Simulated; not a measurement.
# apex to apex contact, between Pd (111) faces with pyramids: energy at zero smearing less the lowest against displacement, fitted and tested on a withheld row

System: apex to apex contact, between Pd (111) faces with pyramids, 62 Pd in the cell. Cell as run: a = 8.358, b = 8.358, c = 21.662 Å, angles 90.0, 90.0, 60.0°, 62 atoms. From the study “Pulling apart: apex to apex contact, between Pd (111) faces with pyramids”.

Method: DFT PBE, plane waves, PAW; relaxation of a junction, electrodes held but for their tips. Settings shared by all rows: molecule apex to apex contact, cutoff 350 eV, 2×2×1 k-mesh, Fermi-Dirac occupations, smearing width 0.1 eV, electrode Pd (111) 3x3 face with a four-atom pyramid, PAW set soft 2. The program's warnings: cutoff below recommended. Only 8 atoms are free, and every relaxation keeps 12 symmetry operations or more, which bars some slips and sideways moves. On the relaxations' thin mesh such forces are good to some tenths of a nN. Each step is relaxed from the one before without thermal motion; a real trace also samples thermal rearrangements. The free region is short: held atoms still bear up to 0.5 eV/Å after a relaxation. A junction with open d shells ran without spin, and none was tried there; atoms at the junction may want a moment. The cutoff lies under the value recommended for these files.

Results; the value marked ? is withheld:

| displacement (Å) | energy at zero smearing less the lowest (eV) |
| --- | --- |
| -1 | 0.1547 |
| -0.7 | 0.0154 |
| -0.4 | 0.0000 |
| -0.1 | 0.1534 |
| 0.3 | ? |
| 0.7 | 0.8213 |

**Question.** Fit the rows given and predict the energy at zero smearing less the lowest at displacement = 0.3 Å.

**Law.** Near its minimum the energy is a parabola in the stretch, and a cubic term holds the first anharmonic correction; s is measured from -0.1. In symbols, E = c0 + c1 s + c2 s² + c3 s³, with energy at zero smearing less the lowest in eV.

**Fit.** Least squares on 5 rows gives c0 = 0.147105, c1 = 0.609494, c2 = 0.479502 and c3 = -0.234164.

| displacement (Å) | s | computed | fit | computed − fit |
| --- | --- | --- | --- | --- |
| -1 | -0.9 | 0.1547 | 0.15766 | -0.00296 |
| -0.7 | -0.6 | 0.0154 | 0.00461 | 0.01079 |
| -0.4 | -0.3 | 0.0000 | 0.01373 | -0.01373 |
| -0.1 | 0 | 0.1534 | 0.14711 | 0.00629 |
| 0.7 | 0.8 | 0.8213 | 0.82169 | -0.00039 |

At s = 0 the slope is 0.609 and the curvature 2 c2 = 0.959, in eV per Å and per Å squared.

**Prediction.** At displacement = 0.3 Å, s = 0.4, so the law predicts 0.45264 eV. The computed value is 0.5248 eV, 0.07216 above the prediction. The row lies between fitted rows, so this is an interpolation.

So the prediction fails: the law follows the fitted rows but not this one.

Wall times in the study that this comes from, which may hold more runs than are used here (relaxation of atoms, PBE, Pd, 62 atoms, k-mesh 2×2×1, cutoff 350 eV): 6 runs, 47 to 77 s each, on 8 threads of Arm Neoverse V2, shared host.

[Hosts, paths, dates, database ids (printed as entryN), source tags and the programs' standing remarks are cut or masked in the printed files.]
